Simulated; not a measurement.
# λ, α²F and ρ(T) of CoRe in the Bh ordering, part 4 of 5

Each step names its level of theory.

So far, coupling constant λ: step 7 (resistivity: q 2×2×1, k 8×8×4, scattering 12×12×8) 0.550; step 8 (k-mesh 9×9×6, scattering mesh 18×18×8, q mesh 3×3×2) 0.452. Also resistivity at 300 K (μΩ cm): step 7 17.3; step 8 12.7.

The structure was built from a prototype and need not be the compound's stable phase.

### 10. Coupling and resistivity: D3(BJ) dispersion, finite displacements, step 0.005 Å

Level of this step: DFT PBEsol+D3(BJ), scalar-relativistic, plane waves, PAW.

Finite displacements in a supercell are the other road to force constants and couplings; here with the base functional.

File input.yaml:

```yaml
crystal:
  lattice:
    - [2.6285613706, -2.8821e-06, 0.0]
    - [-1.3142781893, 2.2764023634, 0.0]
    - [0.0, 0.0, 4.0636012016]
  atoms:
    - { symbol: Co, position: [0.3333333333, 0.6666666667, 0.25] }
    - { symbol: Re, position: [0.6666666667, 0.3333333333, 0.75] }
kpoints:
  mp_grid: { grid: [8, 8, 4] }
hamiltonian:
  xc: pbesol
  dispersion: d3bj
scf:
  occupations: { method: methfessel_paxton, width: 0.2 }
output:
  eigenvalues: true
phonons:
  method: fd
  supercell: [2, 2, 1]
  temperatures: { t_max: 1000, t_step: 50 }
  qpath:
    path:
      - [[0.0, 0.0, 0.0], [0.5, 0.0, 0.0], [0.33333333, 0.33333333, 0.0], [0.0, 0.0, 0.0], [0.0, 0.0, 0.5], [0.5, 0.0, 0.5], [0.33333333, 0.33333333, 0.5], [0.0, 0.0, 0.5]]
      - [[0.5, 0.0, 0.5], [0.5, 0.0, 0.0]]
      - [[0.33333333, 0.33333333, 0.5], [0.33333333, 0.33333333, 0.0]]
    npoints: 10
  electrical_resistivity:
    mesh: [12, 12, 8]
    temperatures: [20.0, 50.0, 77.0, 100.0, 150.0, 200.0, 300.0, 400.0, 600.0, 800.0]
  electron_occupations: "off"
  amplitude: 0.005
```

Run with:

```sh
dft run input.yaml --threads 4 --pin off --max-ram 8192MiB --backend cpu --events-out ev --progress --plain --runs-dir out
```

Numbers of over 12 decimals in the logs are rounded to 6 here.

Output:

```text
[...]
Crystal: 8 atoms, lattice volume = 97.261 Å³
Basis set: ecut = 420 eV, 1879 PW (Γ), exchange–correlation on 72×72×60 points (8 copies of the dense FFT grid, shifted against one another)
Bands: 80, of which v1, the nominal top of the filled ones, is band 64 counted from 1 (63 counted from 0)
Symmetry: 48 space group operations
k-points: 12 of 64 (time reversal used)
[...]
SCF iter   1: F=—  HF=-63324.914618 eV  |F-HF|=—  |Δ(HF+E_count)|=         —  Δρ=2.15e-7  dr2=1.66e-11  ethr=1.95e-12  ⟨swp⟩=3.1  Hψ=2441  notcnv=0
[...]
SCF iter   2: F=-63324.914618 eV  HF=-63324.914618 eV  |F-HF|=4.37e-11  |Δ(HF+E_count)|=  1.46e-11  S|Δr|=    0.00e0  Δρ=8.90e-8  dr2=2.22e-12  ethr=1.00e-12  ⟨swp⟩=2.2  Hψ=1879  notcnv=0
SCF 1 converged in 2 iterations: F = -63324.914618 eV  dr2 = 2.22e-12
[...]
Symmetry: 1 space group operations
k-points: 36 of 64 (time reversal used)
[...]
SCF iter   9: F=-63324.914499 eV  HF=-63324.914499 eV  |F-HF|=2.18e-11  |Δ(HF+E_count)|=  1.46e-11  S|Δr|=    0.00e0  Δρ=9.40e-8  dr2=7.82e-12  ethr=1.00e-12  ⟨swp⟩=5.0  Hψ=11483  notcnv=0
SCF 2 converged in 9 iterations: F = -63324.914499 eV  dr2 = 7.82e-12
[...]
SCF iter   8: F=-63324.914429 eV  HF=-63324.914429 eV  |F-HF|=7.28e-12  |Δ(HF+E_count)|=  1.75e-10  S|Δr|=    0.00e0  Δρ=1.41e-7  dr2=1.37e-11  ethr=1.00e-12  ⟨swp⟩=5.0  Hψ=13901  notcnv=0
SCF 3 converged in 8 iterations: F = -63324.914429 eV  dr2 = 1.37e-11
[...]
Crystal: 2 atoms, lattice volume = 24.315 Å³
Basis set: ecut = 420 eV, 487 PW (Γ), exchange–correlation on 36×36×60 points (8 copies of the dense FFT grid, shifted against one another)
Bands: 20, of which v1, the nominal top of the filled ones, is band 16 counted from 1 (15 counted from 0)
Symmetry: 12 space group operations
k-points: 30 of 256 (time reversal used)
[...]
SCF iter   1: F=—  HF=-15831.260882 eV  |F-HF|=—  |Δ(HF+E_count)|=         —  Δρ=5.45e-2  dr2=5.67e-1  ethr=1.77e-3  ⟨swp⟩=4.4  Hψ=2271  notcnv=0
[...]
SCF iter   8: F=-15831.228655 eV  HF=-15831.228655 eV  |F-HF|=1.46e-10  |Δ(HF+E_count)|=  4.51e-10  S|Δr|=    0.00e0  Δρ=1.56e-6  dr2=2.10e-10  ethr=1.00e-12  ⟨swp⟩=3.0  Hψ=1668  notcnv=0
SCF 4 converged in 8 iterations: F = -15831.228655 eV  dr2 = 2.10e-10
[...]
SCF converged after 2 iterations
[...]
Free energy (F): -63324.914618 eV
[...]
Internal energy: -63324.905682 eV  (E = F + TS)
E sigma→0 (E₀):  -63324.912384 eV
Entropy (-TS):   -0.008937 eV (-1.117 meV/atom)
Fermi energy:    23.105570 eV
[...]
--- Band table (eV; the first three rows and the last of 12) ---
  k-point 0: bands = [... 60 lower, 21.7950, 21.7950, 23.0649, 23.0649, 23.0649, 23.6545, 25.4843, 25.4843, ... 12 higher]
  k-point 1: bands = [... 60 lower, 23.0499, 23.0499, 23.0499, 23.2335, 23.2335, 23.2335, 24.5763, 24.5763, ... 12 higher]
  k-point 2: bands = [... 60 lower, 22.9135, 23.0139, 23.0139, 23.5748, 23.5748, 23.5748, 24.1115, 24.1115, ... 12 higher]
  k-point 11: bands = [... 60 lower, 22.2396, 22.2396, 22.3771, 22.3925, 23.4055, 23.6296, 24.0102, 24.0102, ... 12 higher]
--- Phonons: 2 displaced members + reference (amplitude 0.005 Å, Σ member SCF iterations 17) ---
  symmetry images taken by strict's conditions (phonons.symmetry_images: auto; settled by the scattering of the electrons by the phonons, which is asked for)
  ASR residual: 2.013e-4 → 0.000e0 eV/Å²; symmetrization residual: 3.767e-4 eV/Å²
  pairwise dispersion correction: d3bj (s6 = 1.0, s8 = 2.9491, a1 = 0.4466, a2_bohr = 6.1742), with the weights of each atom's references fixed at the reference crystal's, and the forces and stress that the weights' published response gives there kept as a pressure on the atom's counted neighbours (hamiltonian.dispersion)
  largest component of a force at the reference: 2.5e-17 eV/Å
  ASR residual per site (eV/Å²): 6.15e-5 2.01e-4
  Γ frequencies (cm⁻¹): 0.00 0.00 0.00 174.65 174.65 274.44
[...]
--- Electrical resistivity: potentials and phonons of a 2×2×1 supercell ---
[...]
at the Fermi level of each mesh (of a tensor a third of its trace):
[...]
12×12×8                     1.0818              6.6250    0.5248    0.6478          17.499
          6×6×4                     1.5202              7.0594    0.4424    0.6878          19.107
  resistivity on the deck's mesh, µΩ·cm:
[...]
20.00     1.0281e-2              no     9.4246e-3     9.4247e-3     1.1992e-2       3.3099e-2         1.1782e-2
     50.00     5.4465e-1              no     4.8956e-1     4.8956e-1     6.5482e-1       9.0483e-1         5.5631e-1
     77.00      1.8679e0              no      1.6974e0      1.6974e0      2.2087e0        2.5005e0          1.8669e0
    100.00      3.3143e0              no      3.0292e0      3.0292e0      3.8845e0        4.0783e0          3.2889e0
    150.00      6.6015e0              no      6.0597e0      6.0597e0      7.6852e0        7.5619e0          6.5094e0
    200.00      9.7439e0              no      8.9538e0      8.9538e0      1.1324e1        1.0910e1          9.5872e0
    300.00      1.5617e1              no      1.4359e1      1.4359e1      1.8133e1        1.7257e1          1.5346e1
    400.00      2.1217e1              no      1.9512e1      1.9512e1      2.4626e1        2.3349e1          2.0843e1
    600.00      3.2105e1              no      2.9550e1      2.9550e1      3.7214e1        3.5191e1          3.1535e1
    800.00      4.2856e1              no      3.9473e1      3.9473e1      4.9622e1        4.6831e1          4.2099e1
[...]
vibrations of 4 cells: unjudged by the run; compare a larger repeat
[...]
```

Wall time 50 s (4 threads of Arm Neoverse V2, shared host); peak memory 0.6 GiB.

This step gave:

```yaml
zero_point_energy: 0.06418 eV/cell
highest_frequency_solved_or_plainly_interpolated: 274.4 cm⁻¹
debye_temperature_second_moment: 338 K
resistivity_at_300_k: 15.62 μΩ cm, mean of the axes
coupling_constant_lambda: 0.5248
density_of_states_at_the_fermi_level: 1.082 states/eV a spin and cell
log_mean_phonon_energy_omega_log: 17.5 meV
transport_coupling_constant_lambda_tr: 0.6842, 0.6842, 0.5748 (xx, yy, zz)
drude_plasma_energy: 6.921, 6.921, 5.989 eV (xx, yy, zz)
resistivity_times_mean_free_path: 5.278, 5.278, 5.917 × 10⁻¹⁶ Ω m² (xx, yy, zz)
second_moment_phonon_energy_omega: 20.54 meV, from the broadened α²F curve
coupling_lambda_by_branch: 0.151, 0.0735, 0.0909, 0.089, 0.0733, 0.0476 (branches by rank of frequency)
```

Some points of the scattering mesh along the symmetry lines, up to three branches each (those of largest λ), at most 39 rows; the frequencies are those of the scattering step, which can differ from the solved and plainly interpolated ones; single rows converge slowly. Mode couplings:

```csv
q1,q2,q3,branch,ħω (meV),λ_q,half width (meV)
0.3333,0,0,1,9.34,0.168,0.0498
0.3333,0,0,4,23.27,0.119,0.219
0.3333,0,0,5,26.84,0.116,0.284
0.3333,0.3333,0,1,14.82,0.126,0.0944
0.3333,0.3333,0,4,24.42,0.164,0.332
0.3333,0.3333,0,5,25.49,0.129,0.284
0,0,0.125,3,5.64,0.184,0.0199
0,0,0.125,4,21.35,0.123,0.191
0,0,0.125,5,21.35,0.123,0.191
0.0833,0,0.5,3,16.58,0.0714,0.0667
0.0833,0,0.5,5,19.47,0.0641,0.0826
0.0833,0,0.5,6,29.85,0.0806,0.244
0.4167,0,0.5,1,11.53,0.166,0.0749
0.4167,0,0.5,2,15.16,0.0932,0.0727
0.4167,0,0.5,3,20.9,0.101,0.15
0.25,0.25,0.5,2,17.56,0.115,0.121
0.25,0.25,0.5,3,22.49,0.0911,0.157
0.25,0.25,0.5,4,25.16,0.0851,0.183
0.5,0,0.375,1,11.45,0.103,0.0459
0.5,0,0.375,2,15.02,0.0788,0.0604
0.5,0,0.375,3,21.11,0.0863,0.131
0.3333,0.3333,0.5,1,14.82,0.0991,0.074
0.3333,0.3333,0.5,4,24.42,0.0976,0.198
0.3333,0.3333,0.5,5,24.42,0.0976,0.198
0.3333,0.3333,0,1,14.82,0.126,0.0944
0.3333,0.3333,0,4,24.42,0.164,0.332
0.3333,0.3333,0,5,25.49,0.129,0.284
```

By its own test the run is not converged in the mesh. λ = 0.525 and 15.6 μΩ cm at 300 K, against 0.550 and 17.3 in the run with q 2×2×1, k 8×8×4, scattering 12×12×8 (-4.5 % and -9.9 %). The run's own test puts 32 % between its two finest meshes on the component of the resistivity at 300 K that moves most, more than that change; on the next coarser mesh the mean ρ changes by -9.1 % between the two runs, against -9.9 % on the finest. By the run's own test λ moves by 16 % between its two finest scattering meshes.

### 11. Coupling and resistivity: mass of Co set to 117.866 u, Fermi–Dirac smearing of 0.1 eV

In the harmonic theory a mass change moves the frequencies and leaves λ of an element unchanged.

This step: DFT PBEsol, scalar-relativistic, plane waves, PAW.

input.yaml, as its differences from that of step 10:

```diff
@@ -2,5 +2,5 @@
   lattice:
-    - [2.6285613706, -2.8821e-06, 0.0]
-    - [-1.3142781893, 2.2764023634, 0.0]
-    - [0.0, 0.0, 4.0636012016]
+    - [2.6461107208, -2.9013e-06, 0.0]
+    - [-1.3230528478, 2.2916005561, 0.0]
+    - [0.0, 0.0, 4.0944028294]
   atoms:
@@ -12,5 +12,4 @@
   xc: pbesol
-  dispersion: d3bj
 scf:
-  occupations: { method: methfessel_paxton, width: 0.2 }
+  occupations: { method: fermi_dirac, width: 0.1 }
 output:
@@ -18,4 +17,4 @@
 phonons:
-  method: fd
-  supercell: [2, 2, 1]
+  method: dfpt
+  qmesh: [2, 2, 1]
   temperatures: { t_max: 1000, t_step: 50 }
@@ -31,2 +30,2 @@
   electron_occupations: "off"
-  amplitude: 0.005
+  masses: [{ species: Co, mass: 117.866 }]
```

Output:

```text
[...]
Crystal: 2 atoms, lattice volume = 24.828 Å³
Basis set: ecut = 420 eV, 487 PW (Γ), exchange–correlation on 36×36×60 points (8 copies of the dense FFT grid, shifted against one another)
Bands: 20, of which v1, the nominal top of the filled ones, is band 16 counted from 1 (15 counted from 0)
Symmetry: 12 space group operations
k-points: 30 of 256 (time reversal used)
[...]
SCF iter   1: F=—  HF=-15830.191102 eV  |F-HF|=—  |Δ(HF+E_count)|=         —  Δρ=5.09e-2  dr2=5.01e-1  ethr=1.77e-3  ⟨swp⟩=4.5  Hψ=2321  notcnv=0
[...]
SCF iter   9: F=-15830.162276 eV  HF=-15830.162276 eV  |F-HF|=3.64e-12  |Δ(HF+E_count)|=    0.00e0  Δρ=1.52e-7  dr2=2.86e-12  ethr=1.00e-12  ⟨swp⟩=6.0  Hψ=2775  notcnv=0
SCF 1 converged in 9 iterations: F = -15830.162276 eV  dr2 = 2.86e-12
[...]
SCF iter   1: F=—  HF=-15830.191102 eV  |F-HF|=—  |Δ(HF+E_count)|=         —  Δρ=5.09e-2  dr2=5.01e-1  ethr=1.77e-3  ⟨swp⟩=4.5  Hψ=2321  notcnv=0
[...]
SCF iter   9: F=-15830.162276 eV  HF=-15830.162276 eV  |F-HF|=1.82e-12  |Δ(HF+E_count)|=    0.00e0  Δρ=1.51e-7  dr2=2.86e-12  ethr=1.00e-12  ⟨swp⟩=3.0  Hψ=1520  notcnv=0
SCF 2 converged in 9 iterations: F = -15830.162276 eV  dr2 = 2.86e-12
[...]
SCF converged after 9 iterations
Free energy (F): -15830.162276 eV
[...]
Internal energy: -15830.085529 eV  (E = F + TS)
E sigma→0 (E₀):  -15830.123903 eV
Entropy (-TS):   -0.076747 eV (-38.373 meV/atom)
Fermi energy:    22.496976 eV
[...]
--- Band table (eV; the first three rows and the last of 30) ---
  k-point 0: bands = [... 12 lower, 20.7475, 21.1712, 21.1712, 21.2183, 21.2183, 23.0526, 24.9300, 24.9300]
  k-point 1: bands = [... 12 lower, 20.4733, 20.8837, 20.8837, 21.3540, 21.9180, 21.9180, 24.9399, 24.9399]
  k-point 2: bands = [... 12 lower, 20.1007, 20.1945, 20.6157, 20.6157, 22.4478, 22.4478, 24.8824, 24.8824]
  k-point 29: bands = [... 12 lower, 20.0911, 20.2907, 21.8317, 21.8371, 22.8310, 24.7342, 27.1122, 31.3341]
[...]
ASR residual: 1.239e-3 → 0.000e0 eV/Å²; symmetrization residual: 1.979e-7 eV/Å²
  ASR residual per site (eV/Å²): 1.24e-3 6.16e-4
  Γ frequencies (cm⁻¹): 0.00 0.00 0.00 135.68 135.68 205.25
--- Phonons (arbitrary-q DFPT): 2 irreducible q on the 2×2×1 mesh ---
[...]
interpolated dispersion: 93 rows × 6 modes
[...]
--- Electrical resistivity: potentials and phonons of a 2×2×1 supercell ---
[...]
at the Fermi level of each mesh (of a tensor a third of its trace):
[...]
12×12×8                     1.1150              6.4458    0.4867    0.6018          15.297
          6×6×4                     1.5711              6.8970    0.4124    0.6402          16.015
  resistivity on the deck's mesh, µΩ·cm:
[...]
20.00     1.2063e-2              no     1.1165e-2     1.1165e-2     1.3859e-2       3.3295e-2         1.4221e-2
     50.00     7.2103e-1              no     6.5769e-1     6.5769e-1     8.4772e-1        1.0489e0         7.4266e-1
     77.00      2.2690e0              no      2.0700e0      2.0700e0      2.6670e0        2.7891e0          2.2744e0
    100.00      3.7785e0              no      3.4538e0      3.4538e0      4.4278e0        4.3941e0          3.7499e0
    150.00      6.9826e0              no      6.4028e0      6.4028e0      8.1422e0        7.8017e0          6.8741e0
    200.00      9.9870e0              no      9.1716e0      9.1716e0      1.1618e1        1.1035e1          9.8076e0
    300.00      1.5636e1              no      1.4375e1      1.4375e1      1.8158e1        1.7180e1          1.5334e1
    400.00      2.1069e1              no      1.9380e1      1.9380e1      2.4447e1        2.3105e1          2.0656e1
    600.00      3.1699e1              no      2.9191e1      2.9191e1      3.6715e1        3.4661e1          3.1072e1
    800.00      4.2210e1              no      3.8900e1      3.8900e1      4.8831e1        4.6032e1          4.1379e1
[...]
vibrations of 4 cells: unjudged by the run; compare a larger repeat
[...]
```

Wall time 50 s (4 threads); peak memory 0.63 GiB.

Numbers from this step:

```
volume per atom                                   : 12.41 Å³
zero point energy                                 : 0.05308 eV/cell
highest frequency, solved or plainly interpolated : 229.3 cm⁻¹
Debye temperature (second moment)                 : 275 K
resistivity at 300 K                              : 15.64 μΩ cm, mean of the axes
coupling constant λ                               : 0.4867
density of states at the Fermi level              : 1.115 states/eV a spin and cell
log mean phonon energy ħω_log                     : 15.3 meV
transport coupling constant λ_tr                  : 0.632, 0.632, 0.5414 (xx, yy, zz)
Drude plasma energy                               : 6.716, 6.716, 5.869 eV (xx, yy, zz)
resistivity times mean free path                  : 5.412, 5.412, 6 × 10⁻¹⁶ Ω m² (xx, yy, zz)
second-moment phonon energy ħω₂                   : 17.01 meV, from the broadened α²F curve
coupling λ by branch                              : 0.127, 0.0778, 0.0857, 0.0838, 0.0604, 0.0523 (branches by rank of frequency)
```

The Eliashberg function α²F by phonon energy; read off at these points:

| phonon energy (meV) | α²F | α²F tr |
| --- | --- | --- |
| 0.1 | 0 | 0 |
| 0.8 | 0 | 0 |
| 1.7 | 2.0e-4 | 0 |
| 2.3 | 7.0e-4 | 2.0e-4 |
| 3.2 | 0.0036 | 9.0e-4 |
| 3.9 | 0.0062 | 0.0019 |
| 4.8 | 0.0105 | 0.004 |
| 5.4 | 0.015 | 0.0068 |
| 6.1 | 0.0201 | 0.0103 |
| 7.0 | 0.0272 | 0.0173 |
| 7.7 | 0.0319 | 0.0239 |
| 8.6 | 0.0422 | 0.0379 |
| 9.2 | 0.0505 | 0.0509 |
| 10.1 | 0.0691 | 0.0818 |
| 10.8 | 0.0888 | 0.117 |
| 11.4 | 0.121 | 0.184 |
| 12.3 | 0.139 | 0.205 |
| 13.0 | 0.153 | 0.214 |
| 13.9 | 0.190 | 0.240 |
| 14.5 | 0.317 | 0.398 |
| 15.2 | 0.786 | 1.02 |
| 15.4 | 0.443 | 0.525 |
| 16.1 | 0.337 | 0.349 |
| 16.8 | 0.481 | 0.460 |
| 17.0 | 0.345 | 0.360 |
| 17.7 | 0.337 | 0.355 |
| 17.9 | 0.49 | 0.504 |
| 18.3 | 0.277 | 0.300 |
| 18.8 | 0.538 | 0.642 |
| 19.2 | 0.0983 | 0.109 |
| 19.9 | 0.085 | 0.100 |
| 20.8 | 0.096 | 0.123 |
| 21.4 | 0.123 | 0.160 |
| 22.3 | 0.531 | 0.693 |
| 22.5 | 0.600 | 0.810 |
| 23.0 | 0.22 | 0.326 |
| 23.7 | 0.0942 | 0.159 |
| 24.5 | 0.0938 | 0.174 |
| 25.2 | 0.122 | 0.262 |
| 26.1 | 0.127 | 0.263 |
| 26.8 | 0.0963 | 0.202 |
| 27.7 | 0.072 | 0.148 |
| 28.3 | 0.0181 | 0.0408 |

By its own test the run is not converged in the mesh. λ = 0.487 and 15.6 μΩ cm at 300 K, against 0.550 and 17.3 in the run with q 2×2×1, k 8×8×4, scattering 12×12×8 (-11.5 % and -9.8 %). The run's own test puts 32 % between its two finest meshes on the component of the resistivity at 300 K that moves most. By the run's own test λ moves by 15 % between its two finest scattering meshes.

(Continued in part 5 of 5.)

[Logs are printed without paths, hosts, clocks, repeated set-up lines and the standing remarks that a program may print on its own settings, such as how far it seeks lower states.]

[Hosts, paths, dates, database ids (printed as entryN), source tags and the programs' standing remarks are cut or masked in the printed files.]
